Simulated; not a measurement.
**Quasiparticle gap of MoSTe/MoSTe (bilayer of trigonal-prismatic sheets)**

How far does one-shot GW move the PBE gap of MoSTe/MoSTe (bilayer of trigonal-prismatic sheets)?

Program: an electronic-structure code. Level of theory: PBE, then G0W0 on it, plane waves, PAW. Results are calculated unless marked as measured.

Report form: the programs' logs are mostly left out.

In doubt: masses and optical values from hybrid runs of this build are listed as unsure (in some of the runs), which bears on the screening that GW takes from such a start.

### 1. The structure

The cell holds 6 atoms: 2 Mo, 2 S and 2 Te. Its edges and angles: a = 3.367 Å, b = 3.367 Å, c = 46.700 Å, α = 90.0°, β = 90.0°, γ = 120.0°. Regions: layer 1 (MoSTe), 3 atoms (1 Mo, 1 S and 1 Te); layer 2 (MoSTe), 3 atoms (1 Mo, 1 S and 1 Te). Vacuum lies along c.

The start is a generated structure, not a measured one. At the settings of the band run the largest force is still 0.15 eV/Å. Spin-orbit coupling is left out unless a step names it. The Coulomb interaction is cut off across the vacuum.

### 2. Relaxing the structure

The structure is relaxed first.

This step: DFT, PBE-D3(BJ), plane waves, PAW; PAW set soft_1.

input.yaml reads:

```yaml
crystal:
  lattice:
    - [3.3675, 0.0, 0.0]
    - [-1.68375, 2.9163405472, 0.0]
    - [0.0, 0.0, 46.7]
  atoms:
    - { symbol: Mo, position: [0.3333333333, 0.6666666667, 0.4316916488] }
    - { symbol: S, position: [0.6666666667, 0.3333333333, 0.4678800857] }
    - { symbol: Te, position: [0.6666666667, 0.3333333333, 0.395503212] }
    - { symbol: Mo, position: [0.3333333333, 0.6666666667, 0.5683083512] }
    - { symbol: S, position: [0.6666666667, 0.3333333333, 0.5321199143] }
    - { symbol: Te, position: [0.6666666667, 0.3333333333, 0.604496788] }
  periodic: [true, true, false]
kpoints:
  mp_grid: { grid: [9, 9, 1] }
hamiltonian:
  xc: pbe
  dispersion: d3bj
  pseudopotentials: { kind: paw, paw: { folder: soft_1 } }
scf:
  occupations: { method: fermi_dirac, width: 0.02 }
relax:
  f_tol: 0.01
  max_steps: 100
  cell: {}
output:
  write_density: true
  write_potential: true
  elf: true
  volumetric_format: npy
```

Run with:

```sh
$ dft run input.yaml --threads 8 --pin off --max-ram 17510MiB --backend cpu --events-out ev --progress --plain --runs-dir out
```

The job ended after 29 s (8 threads of Arm Neoverse V1, shared host; peak memory 1.3 GiB).

Step by step:

| step | energy less that of the first step (eV) | largest force component (eV/Å) | volume (Å³) |
| --- | --- | --- | --- |
| 1 | 0.0000 | 5.2760 | 458.63 |
| 2 | -0.9844 | 1.7284 | 458.92 |
| 3 | -1.2107 | 0.4118 | 450.40 |
| 4 | -1.2242 | 0.1884 | 446.58 |
| 5 | -1.2266 | 0.0168 | 447.21 |
| 6 | -1.2266 | 0.0102 | 447.25 |
| 7 | -1.2267 | 0.0011 | 447.28 |
| 8* | -1.2261 | 0.0012 | 447.28 |

Relaxation steps marked * repeat the geometry before them on a plane-wave basis chosen anew for their cell, so energy and pressure can jump there.

Forces are held to the 12 operations that the run works with; a distortion that breaks them can't arise in this run.

| cell as run | before | after | change |
| --- | --- | --- | --- |
| a (Å) | 3.367 | 3.326 | -1.2 % |
| b (Å) | 3.367 | 3.326 | -1.2 % |

The atoms that moved most (Å, along periodic axes as changes of fractional coordinates times the final cell, across vacuum about the mean position):

| atom | dx | dy | dz | length |
| --- | --- | --- | --- | --- |
| Te3 | 0.000 | 0.000 | -0.243 | 0.243 |
| Te6 | 0.000 | 0.000 | 0.243 | 0.243 |
| S5 | 0.000 | 0.000 | 0.236 | 0.236 |
| S2 | 0.000 | 0.000 | -0.236 | 0.236 |
| Mo1 | 0.000 | 0.000 | -0.022 | 0.022 |
| Mo4 | 0.000 | 0.000 | 0.022 | 0.022 |

The relaxed structure:

```xyz
6
Lattice="3.3256 0.0000 0.0000 -1.6628 2.8800 0.0000 0.0000 0.0000 46.7000" Properties=species:S:1:pos:R:3
Mo    0.0000    1.9200   20.1377
S     1.6628    0.9600   21.6136
Te    1.6628    0.9600   18.2265
Mo    0.0000    1.9200   26.5623
S     1.6628    0.9600   25.0864
Te    1.6628    0.9600   28.4735
```

The program's warnings for this run: xc potential rough in thin density.

### 3. The PBE band structure

Levels along a band path and on the mesh show where this functional puts the band edges.

This step: DFT, PBE, plane waves, PAW; PAW set soft_1.

The cell differs from the one that the last finished run ended in (c 46.700 → 43.700 Å).

input.yaml reads:

```yaml
crystal:
  lattice:
    - [3.3255730885, 0.0, 0.0]
    - [-1.6627865443, 2.8800307768, 0.0]
    - [0.0, 0.0, 43.7]
  atoms:
    - { symbol: Mo, position: [0.3333333333, 0.6666666667, 0.4264912392] }
    - { symbol: S, position: [0.6666666667, 0.3333333333, 0.460264441] }
    - { symbol: Te, position: [0.6666666667, 0.3333333333, 0.3827576964] }
    - { symbol: Mo, position: [0.3333333333, 0.6666666667, 0.5735087608] }
    - { symbol: S, position: [0.6666666667, 0.3333333333, 0.539735559] }
    - { symbol: Te, position: [0.6666666667, 0.3333333333, 0.6172423036] }
  periodic: [true, true, false]
kpoints:
  mp_grid: { grid: [6, 6, 1] }
  band_path:
    path:
      - [0, 0, 0]
      - [0.5, 0, 0]
      - [0.3333333333333, 0.3333333333333, 0]
      - [0, 0, 0]
    npoints: 10
hamiltonian:
  xc: pbe
  pseudopotentials: { kind: paw, paw: { folder: soft_1 } }
scf:
  occupations: { method: fermi_dirac, width: 0.02 }
  n_extra_bands: 6
output:
  eigenvalues: true
  forces: true
  stress: true
  write_density: true
  write_potential: true
  elf: true
  volumetric_format: npy
```

Wall time 6.7 s (8 threads); peak memory 1.3 GiB.

This step gave:

```yaml
filled_bands: 36
gap: 0.5228 eV
valence_top_at: Γ
conduction_bottom_at: k = (0.200, 0.200, 0.000)
least_direct_gap: 1.450 eV
cell_height: 43.7 Å
thickness_between_outer_atoms: 10.25 Å
ionisation_potential_top_face: 3.852 eV
electron_affinity_top_face: 3.329 eV
```

Over mesh and path the gap is 0.523 eV, from k = Γ to k = (0.200, 0.200, 0.000). The least direct gap found is 1.450 eV, at k = (0.167, 0.167, 0.000).

The electronic bands at the labelled points (eV, zero at the top of the highest nominally filled band):

| point | band 33 | band 34 | band 35 | band 36 | band 37 | band 38 | band 39 | band 40 |
| --- | --- | --- | --- | --- | --- | --- | --- | --- |
| Γ | -1.49 | -1.49 | -0.96 | 0.00 | 1.99 | 1.99 | 2.09 | 2.09 |
| halfway | -1.65 | -1.65 | -1.40 | -0.99 | 0.77 | 0.89 | 1.62 | 1.68 |
| M | -1.51 | -1.12 | -1.11 | -1.09 | 1.16 | 1.17 | 1.22 | 1.28 |
| halfway | -2.73 | -2.39 | -0.98 | -0.86 | 0.90 | 0.92 | 1.59 | 1.69 |
| K | -2.86 | -2.46 | -0.90 | -0.89 | 0.62 | 0.62 | 1.48 | 1.67 |
| halfway | -2.17 | -2.13 | -1.13 | -0.89 | 0.56 | 0.69 | 1.36 | 1.41 |
| Γ | -1.49 | -1.49 | -0.96 | 0.00 | 1.99 | 1.99 | 2.09 | 2.09 |

Valence density in the ca plane at fractional y = 0.333, with atoms of S and Te within 0.2 Å of it. It is the smooth field of the valence electrons, not physical close to the nuclei.

Ten steps, logarithmic in the rise over the least value, from '0' (0 e/Å³) to '9' (16 e/Å³), each cell a mean:
```
00000000000123443222223333210001333322222344
00000000000136886321224444310013444432123578
00000000000247997421234324421013433432123699
00000000000236996321234434320013433432123689
00000000000124664322223443210012344332222466
00000000000112332222222332100001223222222233
00000000000011122223322111000000111223322222
00000000000001111123332110000000011123322111
00000000000012222222222221100000122222222222
```
Columns run along c (16.0 Å, from fractional 0.26 to 0.63 of the cell), rows up along a (3.3 Å). Atoms in or near the plane, at fractional coordinates: S at (0.46, 0.67), Te at (0.38, 0.67), S at (0.54, 0.67), Te at (0.62, 0.67).

Electrostatic potential energy in the ca plane at fractional y = 0.333, with atoms of S and Te within 0.2 Å of it. With pseudopotentials it is smooth inside the atoms' cores, unlike the true potential.

Values in eV, 5 rows by 16 columns, each cell a mean:
```
  0   0   0  -1 -14 -29 -13  -6 -24 -15   0  -9 -27  -7  -9 -29
  0   0   0  -1 -21  -5 -21  -5 -38 -28   0 -20 -41  -9 -14 -11
  0   0   0  -1 -14 -29 -14  -6 -25 -16   0 -10 -29  -7  -9 -29
  0   0   0   0  -3  -8  -8 -15  -5  -1   1   0  -4 -13  -9  -8
  0   0   0   0  -3  -7  -7 -15  -5  -1   1   0  -4 -13  -9  -7
```
Columns run along c (16.0 Å, from fractional 0.26 to 0.63 of the cell; values clipped at the 3rd and 97th percentile), rows up along a (3.3 Å). Atoms in or near the plane, at fractional coordinates: S at (0.46, 0.67), Te at (0.38, 0.67), S at (0.54, 0.67), Te at (0.62, 0.67).

### 4. The quasiparticle correction

G0W0 replaces the xc potential by a self-energy built once from the orbitals of the start. Levels are corrected in the window of bands that the input names, at points of the mesh.

This step: G0W0 on PBE, plane waves, PAW; PAW set soft_1.

input.yaml, the sections that differ from step 3:

```yaml
kpoints:
  mp_grid: { grid: [6, 6, 1] }
scf:
  occupations: { method: fixed }
  convergence: { dr2_threshold: 1.0e-10 }
gw:
  n_empty_bands: 617
  ecut_chi: 75.0
  qp_bands: [v2, c2]
  qp_kpoints: band_edges
  screening: { model: contour_deformation }
# crystal, hamiltonian: as in step 3
# output: removed
```

Elapsed: 8.5 min, on 8 threads; peak memory 13 GiB; 65 min of CPU time.

Numbers from this step:

| Quantity | Value |
| --- | --- |
| bands summed | 653 |
| plane waves in the screening matrix | 643 |
| q-points in the mesh | 36 |
| G0W0 gap over the corrected points | 0.9860 eV |
| k of the valence top | 0, 0, 0 |
| k of the conduction bottom | 0.1667, 0.1667, 0 |
| starting gap on the mesh | 0.5629 eV |
| Z at the valence top | 0.7140 |
| Z at the conduction bottom | 0.7251 |
| least direct G0W0 gap over the corrected points | 1.924 eV |

Over 6 of 7 irreducible mesh points the G0W0 gap is 0.986 eV, from k = Γ to k = (0.167, 0.167, 0.000). The PBE gap of this run on the mesh is 0.563 eV. The two states that bound the G0W0 gap lie that far apart at the start, so the correction of the gap is 0.986 − 0.563 = +0.423 eV. The program's warnings for this run: metallic iterate.

Labels follow the order of the start: v1 is the top filled band, c1 the lowest empty one; levels that stay degenerate share a row, the window can cut a multiplet, doubted levels are not marked in this list, bands outside the window were not corrected, and the list may be a part of the corrected levels. Levels before and after the correction, in eV, zero at the valence-band top of each column:

|  | conduction bottom | valence top |
| --- | --- | --- |
| Kohn-Sham | 0.56 | 0.00 |
| G0W0 | 0.99 | 0.00 |

|  | level | occupation | energy (eV) |
| --- | --- | --- | --- |
| Kohn-Sham | Γ v2 | 2 | -0.962 |
| Kohn-Sham | Γ v1 | 2 | 0.000 |
| Kohn-Sham | Γ c1-c2 | 0 | 1.988 |
| Kohn-Sham | (0.167 0.167 0) v2 | 2 | -1.133 |
| Kohn-Sham | (0.167 0.167 0) v1 | 2 | -0.887 |
| Kohn-Sham | (0.167 0.167 0) c1 | 0 | 0.563 |
| Kohn-Sham | (0.167 0.167 0) c2 | 0 | 0.688 |
| G0W0 | Γ v2 | 2 | -1.020 |
| G0W0 | Γ v1 | 2 | 0.000 |
| G0W0 | Γ c1-c2 | 0 | 2.479 |
| G0W0 | (0.167 0.167 0) v2 | 2 | -1.176 |
| G0W0 | (0.167 0.167 0) v1 | 2 | -0.938 |
| G0W0 | (0.167 0.167 0) c1 | 0 | 0.986 |
| G0W0 | (0.167 0.167 0) c2 | 0 | 1.157 |

The parts of the quasiparticle energy for the two states that bound the G0W0 gap, in eV on the run's own scale (QP = start + Σx + Σc − Vxc, with Σc at the quasiparticle energy):

| edge | k | band | start | Σx | Σc | Vxc | Z | QP |
| --- | --- | --- | --- | --- | --- | --- | --- | --- |
| valence top | Γ | 36 | −3.852 | −18.831 | 0.715 | −18.175 | 0.714 | −3.793 |
| conduction bottom | (0.167, 0.167, 0.000) | 37 | −3.289 | −13.351 | −3.461 | −17.293 | 0.725 | −2.807 |

### 5. Spin-orbit coupling

This run has two-component orbitals with spin-orbit coupling.

This step: DFT, PBE with spin-orbit coupling, plane waves, PAW; PAW set soft_1.

Edit input.yaml of step 4 so:

```diff
@@ -15,13 +15,22 @@
   mp_grid: { grid: [6, 6, 1] }
+  band_path:
+    path:
+      - [0.0, 0.0, 0.0]
+      - [0.5, 0.0, 0.0]
+      - [0.3333333333, 0.3333333333, 0.0]
+      - [0.2, 0.2, 0.0]
+      - [0.1666666667, 0.1666666667, 0.0]
+    npoints: 1
 hamiltonian:
   xc: pbe
-  pseudopotentials: { kind: paw, paw: { folder: soft_1 } }
+  pseudopotentials: { kind: paw_fr, paw: { folder: soft_1 } }
 scf:
-  occupations: { method: fixed }
-  convergence: { dr2_threshold: 1.0e-10 }
-gw:
-  n_empty_bands: 617
-  ecut_chi: 75.0
-  qp_bands: [v2, c2]
-  qp_kpoints: band_edges
-  screening: { model: contour_deformation }
+  occupations: { method: fermi_dirac, width: 0.02 }
+  n_extra_bands: 12
+magnetization:
+  noncollinear: true
+  spin_orbit: true
+output:
+  eigenvalues: true
+  forces: true
+  stress: true
```

Run time: 25 s. Hardware: 8 threads; peak memory 3.6 GiB; 3.2 min of CPU time.

This step gave:

```
gap                             : 0.5229 eV
valence top at                  : Γ
conduction bottom at            : k = (0.200, 0.200, 0.000)
least direct gap                : 1.388 eV
cell height                     : 43.7 Å
thickness between outer atoms   : 10.25 Å
ionisation potential (top face) : 3.841 eV
electron affinity (top face)    : 3.318 eV
```

Over mesh and listed points the gap is 0.523 eV, from k = Γ to k = (0.200, 0.200, 0.000). The least direct gap found is 1.388 eV, at k = (0.167, 0.167, 0.000). PBE+SOC against PBE: 0.523 − 0.523 = +0.000 eV, with the same mesh, set of files (read in its fully relativistic form for the spin-orbit run) and cutoff, and both edges at the same k points. The spin-orbit run sees mesh and listed points alone, so its gap is an upper bound: the coupling can move an edge off these points, the more so as this crystal has no centre of inversion, and the change over the zone, its sign included where it is small, is not known.

### 6. Side by side

Each gap is the least one over the points named; times are wall times on shared hosts, not benchmarks. A G0W0 time includes the run's own self-consistent start. Runs with listed points see these and the mesh alone, so an edge that moves elsewhere is missed. Rows marked * are further runs, not shown as steps, whose inputs differ from the G0W0 step on the same start in the columns given; solver thresholds can differ too.

| level | mesh | files, cutoff | bands summed, screening | points | gap (eV) | valence top | conduction bottom | least direct gap (eV) | time |
| --- | --- | --- | --- | --- | --- | --- | --- | --- | --- |
| PBE | 6×6×1 | soft_1 PAW, 420 eV | - | mesh and path | 0.523 | Γ | (0.200, 0.200, 0.000) | 1.450 | 6.7 s |
| PBE+SOC | 6×6×1 | soft_1 PAW, 420 eV | - | mesh and listed points | 0.523 | Γ | (0.200, 0.200, 0.000) | 1.388 | 25 s |
| G0W0@PBE* | 6×6×1 | soft_1 PAW, 420 eV | 285, 41 eV | 6 of 7 irreducible mesh points | 0.941 | Γ | (0.167, 0.167, 0.000) | 1.893 | 92 s |
| G0W0@PBE | 6×6×1 | soft_1 PAW, 420 eV | 653, 75 eV | 6 of 7 irreducible mesh points | 0.986 | Γ | (0.167, 0.167, 0.000) | 1.924 | 8.5 min |

### 7. Summary of results

| Quantity | Value |
| --- | --- |
| PBE gap over mesh and path | 0.523 eV, from k = Γ to k = (0.200, 0.200, 0.000) |
| G0W0@PBE gap over 6 of 7 irreducible mesh points | 0.986 eV, from k = Γ to k = (0.167, 0.167, 0.000) |
| PBE+SOC gap over mesh and listed points | 0.523 eV |
| GW settings | 6×6×1 mesh, 617 empty bands, screening to 75 eV, PAW set soft_1 files |
| known limits | finite bands, screening cutoff and k mesh; no spin-orbit coupling in G0W0 |

**Reading.** Over 6 of 7 irreducible mesh points the G0W0 gap is 0.986 eV, from k = Γ to k = (0.167, 0.167, 0.000). The PBE gap of this run on the mesh is 0.563 eV. The two states that bound the G0W0 gap lie that far apart at the start, so the correction of the gap is 0.986 − 0.563 = +0.423 eV. The valence state moves by −3.793 − (−3.852) = +0.059 eV and the conduction state by −2.807 − (−3.289) = +0.482 eV, on the run's own scale; with 285 bands the edge states move by +0.402 and +0.781 eV, so the split between the edges depends on the bands and cutoff. Over mesh and path, PBE puts the conduction bottom at k = (0.200, 0.200, 0.000), where no G0W0 correction was computed. The G0W0 gap over the whole zone is therefore not known from this run; at its settings it can only be equal to or under the 0.986 eV found, and no correction is carried over from another point. For the start itself the gap is 0.523 eV over mesh and path and 0.563 eV on the mesh of the G0W0 run. From 285 bands and 41 eV to 653 bands and 75 eV the gap moves by 0.986 − 0.941 = +0.045 eV; bands and screening cutoff rise together, so their parts are not told apart. Two runs can't test a law of convergence, so the limit is not known. G0W0 on other starts in this series, not shown as steps and not all at these settings: 1.146 eV on HSE06 (6×6×1, soft_1 PAW, 322 bands, 45 eV). PBE+SOC against PBE: 0.523 − 0.523 = +0.000 eV, with the same mesh, set of files (read in its fully relativistic form for the spin-orbit run) and cutoff, and both edges at the same k points. The spin-orbit run sees mesh and listed points alone, so its gap is an upper bound: the coupling can move an edge off these points, the more so as this crystal has no centre of inversion, and the change over the zone, its sign included where it is small, is not known. What spin-orbit coupling does to the G0W0 levels was not computed, so no sum with the G0W0 gap is formed. For the G0W0 step: the program's warnings for this run: metallic iterate. For the further run with 285 bands on the 6×6×1 mesh, the program warns: metallic iterate. The G0W0 runs are scalar-relativistic. No pair of G0W0 runs that differ in the mesh alone is shown (6×6×1 is a supercell whose nearest images lie 20 Å apart), so the error from the mesh is not known here. G0W0 is shown with one set of atomic data (soft_1 PAW), so the error from the files is not known here.

[Paths, hosts, dates, memory and timing lines, banners, echoed tables and standing remarks are left out of the program output.]

[Logs are printed without paths, hosts, clocks, repeated set-up lines and the standing remarks that a program may print on its own settings, such as how far it seeks lower states.]

[Runs of the session that timed out or met a known fault of the program may be left out.]

[Cells called generated may have been cut or substituted from an entry of the Crystallography Open Database or the Materials Project.]

[Hosts, paths, dates, database ids (printed as entryN), source tags and the programs' standing remarks are cut or masked in the printed files.]
